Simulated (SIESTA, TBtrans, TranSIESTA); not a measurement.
# Green-function transport: Pt(111) with the stacking steps -, first of a series, part 2 of 2

How does the conductance change along a series of junctions, the first being Pt(111) with the stacking steps -? The current runs along the third cell vector; the first and last atoms are layers of the leads.

SIESTA 5.4.2, TranSIESTA 5.4.2 and TBtrans 5.4.2; PBE, numerical atomic orbitals (DZP), PseudoDojo norm-conserving files converted to PSML; Green functions with half-infinite leads (the session's first sound run).

So far, conductance (G₀): step 4 (transmission at zero bias, 14 atoms, case reversed stacking …) 1.18; step 6 (16 atoms, case reversed stacking steps 2) 1.20; step 8 (15 atoms, case reversed stacking steps 3) 1.26.

**10. Transmission at zero bias, 17 atoms, case reversed stacking steps 4**

This step: PBE, numerical atomic orbitals (DZP), PseudoDojo norm-conserving files converted to PSML; open system by non-equilibrium Green functions (TBtrans 5.4.2).

TBT.fdf

```
TS.Voltage 0 eV
%block TBT.k
  18 0 0 0.0
  0 18 0 0.0
  0 0 1 0.0
%endblock TBT.k
%block TBT.Contour.line
  from -1.02 eV to 1.02 eV
  delta 0.04 eV
  method mid-rule
%endblock TBT.Contour.line
TBT.T.Bulk true
TBT.DOS.Gf true
TBT.T.Eig 0
TBT.Elecs.Eta 0.0001 eV
%include DEV.fdf
```

Command:

```sh
$ OMP_NUM_THREADS=1 mpirun -n 4 tbtrans TBT.fdf > s3.tbt0.out
```

It took 60 s on 4 MPI ranks of Arm Neoverse V1, shared host; peak memory 0.22 GiB.

One spin. Table of transmission by energy, zero at the Fermi level:

| energy (eV) | transmission |
| --- | --- |
| -1.000 | 1.21 |
| -0.920 | 1.25 |
| -0.800 | 1.23 |
| -0.720 | 1.24 |
| -0.600 | 1.35 |
| -0.520 | 1.42 |
| -0.440 | 1.51 |
| -0.320 | 1.50 |
| -0.280 | 1.69 |
| -0.240 | 1.67 |
| -0.160 | 1.50 |
| -0.040 | 1.21 |
| 0.000 | 1.22 |
| 0.040 | 1.13 |
| 0.160 | 0.762 |
| 0.240 | 0.670 |
| 0.320 | 0.597 |
| 0.440 | 0.536 |
| 0.520 | 0.564 |
| 0.600 | 0.562 |
| 0.720 | 0.575 |
| 0.800 | 0.569 |
| 0.920 | 0.579 |
| 1.000 | 0.639 |

The conductance is 1.18 G0, within 0.5 % of that of the case reversed stacking steps 1. Per area that is a resistance of 7.5e-4 Ω µm², or 0.245 fΩ m² once the contact resistance of the lead's 1.758 channels (thermal mean) is taken off.

**11. The junction at zero bias, 19 atoms, case reversed stacking steps 5**

This step: PBE, numerical atomic orbitals (DZP), PseudoDojo norm-conserving files converted to PSML; open system by non-equilibrium Green functions (TranSIESTA 5.4.2).

System of this step: Pt(111) with the stacking steps - - - - -. The cell holds 19 atoms: 19 Pt. Cell: a = 2.807 Å, b = 2.807 Å, c = 43.550 Å, α = 90.0°, β = 90.0°, γ = 60.0°. Regions: left electrode layer, 3 atoms (3 Pt); scattering region, 13 atoms (13 Pt); right electrode layer, 3 atoms (3 Pt). The structure's axis is c.

Changed here: reversed stacking steps 5.

DEV.fdf

```
SystemLabel DEV
NumberOfAtoms 19
NumberOfSpecies 1
%block ChemicalSpeciesLabel
  1 78 Pt
%endblock ChemicalSpeciesLabel
LatticeConstant 1.0 Ang
%block LatticeVectors
  2.807214 0.000000 0.000000
  1.403607 2.431119 0.000000
  0.000000 0.000000 43.549531
%endblock LatticeVectors
AtomicCoordinatesFormat Ang
%block AtomicCoordinatesAndAtomicSpecies
  0.000000 0.000000 1.146040 1
  1.403607 0.810373 3.438121 1
  2.807214 1.620746 5.730201 1
  0.000000 0.000000 8.022282 1
  1.403607 0.810373 10.314363 1
  2.807214 1.620746 12.606443 1
  1.403607 0.810373 14.898524 1
  0.000000 0.000000 17.190604 1
  2.807214 1.620746 19.482685 1
  1.403607 0.810373 21.774765 1
  0.000000 0.000000 24.066846 1
  1.403607 0.810373 26.358927 1
  2.807214 1.620746 28.651007 1
  0.000000 0.000000 30.943088 1
  1.403607 0.810373 33.235168 1
  2.807214 1.620746 35.527249 1
  0.000000 0.000000 37.819329 1
  1.403607 0.810373 40.111410 1
  2.807214 1.620746 42.403491 1
%endblock AtomicCoordinatesAndAtomicSpecies
XC.Functional GGA
XC.Authors PBE
PAO.BasisSize DZP
PAO.EnergyShift 0.01 Ry
PAO.SplitNorm 0.15
Mesh.Cutoff 300 Ry
ElectronicTemperature 300 K
Spin non-polarized
MaxSCFIterations 200
SCF.MustConverge true
SCF.DM.Tolerance 0.002
SCF.H.Tolerance 0.03 eV
TS.SCF.DM.Tolerance 0.0001
TS.SCF.H.Tolerance 2.205e-04 Ry
SCF.Mixer.Method Pulay
SCF.Mixer.Weight 0.05
SCF.Mixer.History 10
WriteMullikenPop 1
%block kgrid.MonkhorstPack
  10 0 0 0.0
  0 10 0 0.0
  0 0 2 0.0
%endblock kgrid.MonkhorstPack
%block TS.Elecs
  Left
  Right
%endblock TS.Elecs
%block TS.Elec.Left
  HS ELEC.TSHS
  DM-init bulk
  chemical-potential Left
  semi-inf-direction -A3
  electrode-position 1
  bulk true
  Eta 0.0001 eV
  Out-of-core true
  tbt.Out-of-core false
%endblock TS.Elec.Left
%block TS.Elec.Right
  HS ELEC.TSHS
  DM-init bulk
  chemical-potential Right
  semi-inf-direction +A3
  electrode-position end -1
  bulk true
  Eta 0.0001 eV
  Out-of-core true
  tbt.Out-of-core false
%endblock TS.Elec.Right
%block TS.ChemPots
  Left
  Right
%endblock TS.ChemPots
%block TS.ChemPot.Left
  mu V/2
  contour.eq
    begin
      C-Left
      T-Left
    end
%endblock TS.ChemPot.Left
%block TS.Contour.C-Left
  part circle
  from -120.0 eV + V/2 to -10 kT + V/2
  points 40
  method g-legendre
%endblock TS.Contour.C-Left
%block TS.Contour.T-Left
  part tail
  from prev to inf
  points 10
  method g-fermi
%endblock TS.Contour.T-Left
%block TS.ChemPot.Right
  mu -V/2
  contour.eq
    begin
      C-Right
      T-Right
    end
%endblock TS.ChemPot.Right
%block TS.Contour.C-Right
  part circle
  from -120.0 eV - V/2 to -10 kT - V/2
  points 40
  method g-legendre
%endblock TS.Contour.C-Right
%block TS.Contour.T-Right
  part tail
  from prev to inf
  points 10
  method g-fermi
%endblock TS.Contour.T-Right
TS.Elecs.Neglect.Principal true
TS.Contours.Eq.Pole 2.5 eV
%block TS.Contours.nEq
  neq
%endblock TS.Contours.nEq
%block TS.Contour.nEq.neq
  part line
  from -|V|/2 - 5 kT to |V|/2 + 5 kT
  delta 0.02 eV
  method mid-rule
%endblock TS.Contour.nEq.neq
Diag.ParallelOverK true
SaveElectrostaticPotential true
DM.UseSaveDM true
SolutionMethod transiesta
TS.Voltage 0 eV
TS.SCF.dQ.Converge false
TS.Contours.nEq.Eta 0.005 eV
```

Command:

```sh
$ OMP_NUM_THREADS=1 mpirun -n 4 siesta DEV.fdf > s4.scf0.out
```

Wall time 5.4 min (4 MPI ranks); peak memory 0.99 GiB.

The open region is not held to a fixed charge; it ends 6.0e-4 electron over neutrality, which is small.

**12. T(E) at 0 V, 19 atoms, case reversed stacking steps 5**

This step: PBE, numerical atomic orbitals (DZP), PseudoDojo norm-conserving files converted to PSML; open system by non-equilibrium Green functions (TBtrans 5.4.2).

TBT.fdf is that of step 10.

Command:

```sh
$ OMP_NUM_THREADS=1 mpirun -n 4 tbtrans TBT.fdf > s4.tbt0.out
```

It took 62 s on 4 MPI ranks; peak memory 0.2 GiB.

One spin. The transmission by energy, zero at the Fermi level:

| energy (eV) | transmission |
| --- | --- |
| -1.000 | 1.22 |
| -0.960 | 1.24 |
| -0.880 | 1.21 |
| -0.840 | 1.23 |
| -0.800 | 1.23 |
| -0.720 | 1.23 |
| -0.680 | 1.22 |
| -0.640 | 1.24 |
| -0.560 | 1.35 |
| -0.520 | 1.42 |
| -0.440 | 1.49 |
| -0.400 | 1.55 |
| -0.360 | 1.49 |
| -0.280 | 1.66 |
| -0.240 | 1.64 |
| -0.200 | 1.58 |
| -0.120 | 1.34 |
| -0.080 | 1.37 |
| -0.040 | 1.26 |
| 0.000 | 1.19 |
| 0.040 | 1.21 |
| 0.080 | 1.08 |
| 0.120 | 0.914 |
| 0.200 | 0.676 |
| 0.240 | 0.645 |
| 0.280 | 0.611 |
| 0.360 | 0.554 |
| 0.400 | 0.550 |
| 0.440 | 0.551 |
| 0.520 | 0.545 |
| 0.560 | 0.533 |
| 0.640 | 0.532 |
| 0.680 | 0.547 |
| 0.720 | 0.559 |
| 0.800 | 0.549 |
| 0.840 | 0.560 |
| 0.880 | 0.609 |
| 0.960 | 0.584 |
| 1.000 | 0.605 |

The conductance is 1.21 G0, 2.7 % over that of the case reversed stacking steps 1. Per area that is a resistance of 7.3e-4 Ω µm², or 0.227 fΩ m² once the contact resistance of the lead's 1.758 channels (thermal mean) is taken off.

**13. The junction at zero bias, 20 atoms, case reversed stacking steps 7**

This step: PBE, numerical atomic orbitals (DZP), PseudoDojo norm-conserving files converted to PSML; open system by non-equilibrium Green functions (TranSIESTA 5.4.2).

System of this step: Pt(111) with the stacking steps - - - - - - -. The cell holds 20 atoms: 20 Pt. Its edges and angles: a = 2.807 Å, b = 2.807 Å, c = 45.842 Å, α = 90.0°, β = 90.0°, γ = 60.0°. Regions: left electrode layer, 3 atoms (3 Pt); scattering region, 14 atoms (14 Pt); right electrode layer, 3 atoms (3 Pt). The structure's axis is c.

Changed here: reversed stacking steps 7.

Changes to DEV.fdf since step 11:

```diff
@@ -1,3 +1,3 @@
 SystemLabel DEV
-NumberOfAtoms 19
+NumberOfAtoms 20
 NumberOfSpecies 1
@@ -10,3 +10,3 @@
   1.403607 2.431119 0.000000
-  0.000000 0.000000 43.549531
+  0.000000 0.000000 45.841611
 %endblock LatticeVectors
@@ -25,10 +25,11 @@
   0.000000 0.000000 24.066846 1
-  1.403607 0.810373 26.358927 1
-  2.807214 1.620746 28.651007 1
-  0.000000 0.000000 30.943088 1
-  1.403607 0.810373 33.235168 1
-  2.807214 1.620746 35.527249 1
-  0.000000 0.000000 37.819329 1
-  1.403607 0.810373 40.111410 1
-  2.807214 1.620746 42.403491 1
+  2.807214 1.620746 26.358927 1
+  1.403607 0.810373 28.651007 1
+  2.807214 1.620746 30.943088 1
+  0.000000 0.000000 33.235168 1
+  1.403607 0.810373 35.527249 1
+  2.807214 1.620746 37.819329 1
+  0.000000 0.000000 40.111410 1
+  1.403607 0.810373 42.403491 1
+  2.807214 1.620746 44.695571 1
 %endblock AtomicCoordinatesAndAtomicSpecies
```

Command:

```sh
$ OMP_NUM_THREADS=1 mpirun -n 4 siesta DEV.fdf > s5.scf0.out
```

The job ended after 5.1 min (4 MPI ranks; peak memory 1 GiB).

The open region is not held to a fixed charge; it ends 5.3e-4 electron over neutrality, which is small.

**14. T(E) at 0 V, 20 atoms, case reversed stacking steps 7**

This step: PBE, numerical atomic orbitals (DZP), PseudoDojo norm-conserving files converted to PSML; open system by non-equilibrium Green functions (TBtrans 5.4.2).

TBT.fdf is that of step 12.

Command:

```sh
$ OMP_NUM_THREADS=1 mpirun -n 4 tbtrans TBT.fdf > s5.tbt0.out
```

Run time: 62 s. Hardware: 4 MPI ranks; peak memory 0.21 GiB.

One spin. Table of transmission by energy, zero at the Fermi level:

| energy (eV) | transmission |
| --- | --- |
| -1.000 | 1.19 |
| -0.920 | 1.24 |
| -0.880 | 1.24 |
| -0.800 | 1.17 |
| -0.720 | 1.19 |
| -0.640 | 1.25 |
| -0.600 | 1.33 |
| -0.520 | 1.41 |
| -0.440 | 1.42 |
| -0.360 | 1.45 |
| -0.320 | 1.48 |
| -0.240 | 1.73 |
| -0.160 | 1.53 |
| -0.120 | 1.37 |
| -0.040 | 1.21 |
| 0.000 | 1.15 |
| 0.040 | 1.12 |
| 0.120 | 0.896 |
| 0.160 | 0.795 |
| 0.240 | 0.646 |
| 0.320 | 0.548 |
| 0.360 | 0.529 |
| 0.440 | 0.536 |
| 0.520 | 0.522 |
| 0.600 | 0.525 |
| 0.640 | 0.550 |
| 0.720 | 0.557 |
| 0.800 | 0.546 |
| 0.880 | 0.592 |
| 0.920 | 0.571 |
| 1.000 | 0.642 |

The conductance is 1.16 G0, 1.4 % under that of the case reversed stacking steps 1. Per area that is a resistance of 7.6e-4 Ω µm², or 0.257 fΩ m² once the contact resistance of the lead's 1.758 channels (thermal mean) is taken off.

**15. Self-consistent junction, 0 V, 22 atoms, case reversed stacking steps 8**

This step: PBE, numerical atomic orbitals (DZP), PseudoDojo norm-conserving files converted to PSML; open system by non-equilibrium Green functions (TranSIESTA 5.4.2).

System of this step: Pt(111) with the stacking steps - - - - - - - -. The cell holds 22 atoms: 22 Pt. Its edges and angles: a = 2.807 Å, b = 2.807 Å, c = 50.426 Å, α = 90.0°, β = 90.0°, γ = 60.0°. Regions: left electrode layer, 3 atoms (3 Pt); scattering region, 16 atoms (16 Pt); right electrode layer, 3 atoms (3 Pt). The structure's axis is c.

Changed here: reversed stacking steps 8.

Changes to DEV.fdf since step 13:

```diff
@@ -1,3 +1,3 @@
 SystemLabel DEV
-NumberOfAtoms 20
+NumberOfAtoms 22
 NumberOfSpecies 1
@@ -10,3 +10,3 @@
   1.403607 2.431119 0.000000
-  0.000000 0.000000 45.841611
+  0.000000 0.000000 50.425773
 %endblock LatticeVectors
@@ -27,9 +27,11 @@
   1.403607 0.810373 28.651007 1
-  2.807214 1.620746 30.943088 1
-  0.000000 0.000000 33.235168 1
-  1.403607 0.810373 35.527249 1
-  2.807214 1.620746 37.819329 1
-  0.000000 0.000000 40.111410 1
-  1.403607 0.810373 42.403491 1
-  2.807214 1.620746 44.695571 1
+  0.000000 0.000000 30.943088 1
+  1.403607 0.810373 33.235168 1
+  2.807214 1.620746 35.527249 1
+  0.000000 0.000000 37.819329 1
+  1.403607 0.810373 40.111410 1
+  2.807214 1.620746 42.403491 1
+  0.000000 0.000000 44.695571 1
+  1.403607 0.810373 46.987652 1
+  2.807214 1.620746 49.279732 1
 %endblock AtomicCoordinatesAndAtomicSpecies
```

Command:

```sh
$ OMP_NUM_THREADS=1 mpirun -n 4 siesta DEV.fdf > s6.scf0.out
```

Run time: 8.3 min. Hardware: 4 MPI ranks; peak memory 1.1 GiB.

The open region is not held to a fixed charge; it ends 8.7e-4 electron over neutrality, which is small.

**16. T(E) at 0 V, 22 atoms, case reversed stacking steps 8**

This step: PBE, numerical atomic orbitals (DZP), PseudoDojo norm-conserving files converted to PSML; open system by non-equilibrium Green functions (TBtrans 5.4.2).

TBT.fdf is that of step 14.

Command:

```sh
$ OMP_NUM_THREADS=1 mpirun -n 4 tbtrans TBT.fdf > s6.tbt0.out
```

Wall time 57 s (4 MPI ranks); peak memory 0.22 GiB.

One spin. Transmission against energy, zero at the Fermi level:

| energy (eV) | transmission |
| --- | --- |
| -1.000 | 1.22 |
| -0.920 | 1.22 |
| -0.880 | 1.17 |
| -0.800 | 1.22 |
| -0.720 | 1.17 |
| -0.640 | 1.20 |
| -0.600 | 1.29 |
| -0.520 | 1.38 |
| -0.440 | 1.45 |
| -0.360 | 1.50 |
| -0.320 | 1.50 |
| -0.280 | 1.65 |
| -0.240 | 1.64 |
| -0.160 | 1.46 |
| -0.120 | 1.37 |
| -0.040 | 1.31 |
| 0.000 | 1.13 |
| 0.040 | 1.14 |
| 0.120 | 0.873 |
| 0.160 | 0.697 |
| 0.240 | 0.660 |
| 0.320 | 0.573 |
| 0.360 | 0.547 |
| 0.440 | 0.537 |
| 0.520 | 0.530 |
| 0.600 | 0.536 |
| 0.640 | 0.571 |
| 0.720 | 0.564 |
| 0.800 | 0.551 |
| 0.880 | 0.552 |
| 0.920 | 0.580 |
| 0.960 | 0.653 |
| 1.000 | 0.618 |

The conductance is 1.18 G0, within 0.5 % of that of the case reversed stacking steps 1. Per area that is a resistance of 7.5e-4 Ω µm², or 0.247 fΩ m² once the contact resistance of the lead's 1.758 channels (thermal mean) is taken off.

**17. Comparing the runs**

The series side by side:

| case | conductance (G₀) |
| --- | --- |
| reversed stacking steps 1 | 1.178 |
| reversed stacking steps 2 | 1.201 |
| reversed stacking steps 3 | 1.264 |
| reversed stacking steps 4 | 1.180 |
| reversed stacking steps 5 | 1.210 |
| reversed stacking steps 7 | 1.161 |
| reversed stacking steps 8 | 1.177 |

The runs together. The transmission by energy, zero at the Fermi level:

| energy (eV) | reversed stacking steps 1 | reversed stacking steps 2 | reversed stacking steps 3 | reversed stacking steps 5 | reversed stacking steps 7 | reversed stacking steps 8 |
| --- | --- | --- | --- | --- | --- | --- |
| -1.000 | 1.27 | 1.29 | 1.35 | 1.22 | 1.19 | 1.22 |
| -0.920 | 1.27 | 1.25 | 1.34 | 1.22 | 1.24 | 1.22 |
| -0.800 | 1.22 | 1.23 | 1.24 | 1.23 | 1.17 | 1.22 |
| -0.680 | 1.17 | 1.30 | 1.20 | 1.22 | 1.21 | 1.17 |
| -0.600 | 1.33 | 1.36 | 1.26 | 1.30 | 1.33 | 1.29 |
| -0.520 | 1.42 | 1.48 | 1.37 | 1.42 | 1.41 | 1.38 |
| -0.400 | 1.50 | 1.59 | 1.42 | 1.55 | 1.45 | 1.53 |
| -0.280 | 1.65 | 1.71 | 1.55 | 1.66 | 1.67 | 1.65 |
| -0.240 | 1.69 | 1.70 | 1.57 | 1.64 | 1.73 | 1.64 |
| -0.200 | 1.63 | 1.64 | 1.54 | 1.58 | 1.67 | 1.57 |
| -0.120 | 1.30 | 1.38 | 1.38 | 1.34 | 1.37 | 1.37 |
| 0.000 | 1.16 | 1.15 | 1.26 | 1.19 | 1.15 | 1.13 |
| 0.120 | 0.934 | 0.990 | 0.898 | 0.914 | 0.896 | 0.873 |
| 0.200 | 0.752 | 0.819 | 0.732 | 0.676 | 0.719 | 0.655 |
| 0.280 | 0.646 | 0.735 | 0.627 | 0.611 | 0.580 | 0.580 |
| 0.400 | 0.563 | 0.585 | 0.549 | 0.550 | 0.546 | 0.563 |
| 0.520 | 0.547 | 0.551 | 0.558 | 0.545 | 0.522 | 0.530 |
| 0.600 | 0.547 | 0.558 | 0.579 | 0.529 | 0.525 | 0.536 |
| 0.680 | 0.543 | 0.570 | 0.568 | 0.547 | 0.563 | 0.560 |
| 0.800 | 0.554 | 0.596 | 0.572 | 0.549 | 0.546 | 0.551 |
| 0.920 | 0.637 | 0.620 | 0.592 | 0.573 | 0.571 | 0.580 |
| 0.960 | 0.669 | 0.650 | 0.585 | 0.584 | 0.609 | 0.653 |
| 1.000 | 0.629 | 0.640 | 0.601 | 0.605 | 0.642 | 0.618 |

**18. The series**

This step: conductance over a series of junctions (SIESTA post-processed).

The members are gathered to read the trend.

Conductance against reversed stacking steps:

| reversed stacking steps | conductance (G0 = 2e²/h, a cell) |
| --- | --- |
| 1.00 | 1.18 |
| 2.00 | 1.20 |
| 3.00 | 1.26 |
| 4.00 | 1.18 |
| 5.00 | 1.21 |
| 7.00 | 1.16 |
| 8.00 | 1.18 |

**19. Outcome**

```yaml
conductance_reversed_stacking_steps_1: 1.18 G₀
conductance_reversed_stacking_steps_8: 1.18 G₀
```

The conductance goes from 1.18 to 1.18 G0 as the reversed stacking steps goes from 1 to 8, not monotonically: its largest value, 1.26 G0, lies at 3 and its least, 1.16 G0, at 7. In the case reversed stacking steps 1 the junction passes 67 % of what the lead's channels allow. The geometry stands as built, unrelaxed. In the case reversed stacking steps 8 T(E) doesn't run one way near the Fermi level; it lies from 0.98 to 1.4 within 0.08 eV. The transverse mesh and the energy step were not refined, so the conductance is not shown to be converged. TranSIESTA warns that the electrodes have fewer than the 20 k-points along the current that it recommends. Spin-orbit coupling is left out. Of the session's 25 records, 9 are not shown: repeated electrode runs and relaxations, cycles of the same form as earlier ones, some side tests of settings, or summaries that rest on unsound runs.

[Logs are printed without paths, hosts, clocks, repeated set-up lines and the standing remarks that a program may print on its own settings, such as how far it seeks lower states.]

[Hosts, paths, dates, database ids (printed as entryN), source tags and the programs' standing remarks are cut or masked in the printed files.]
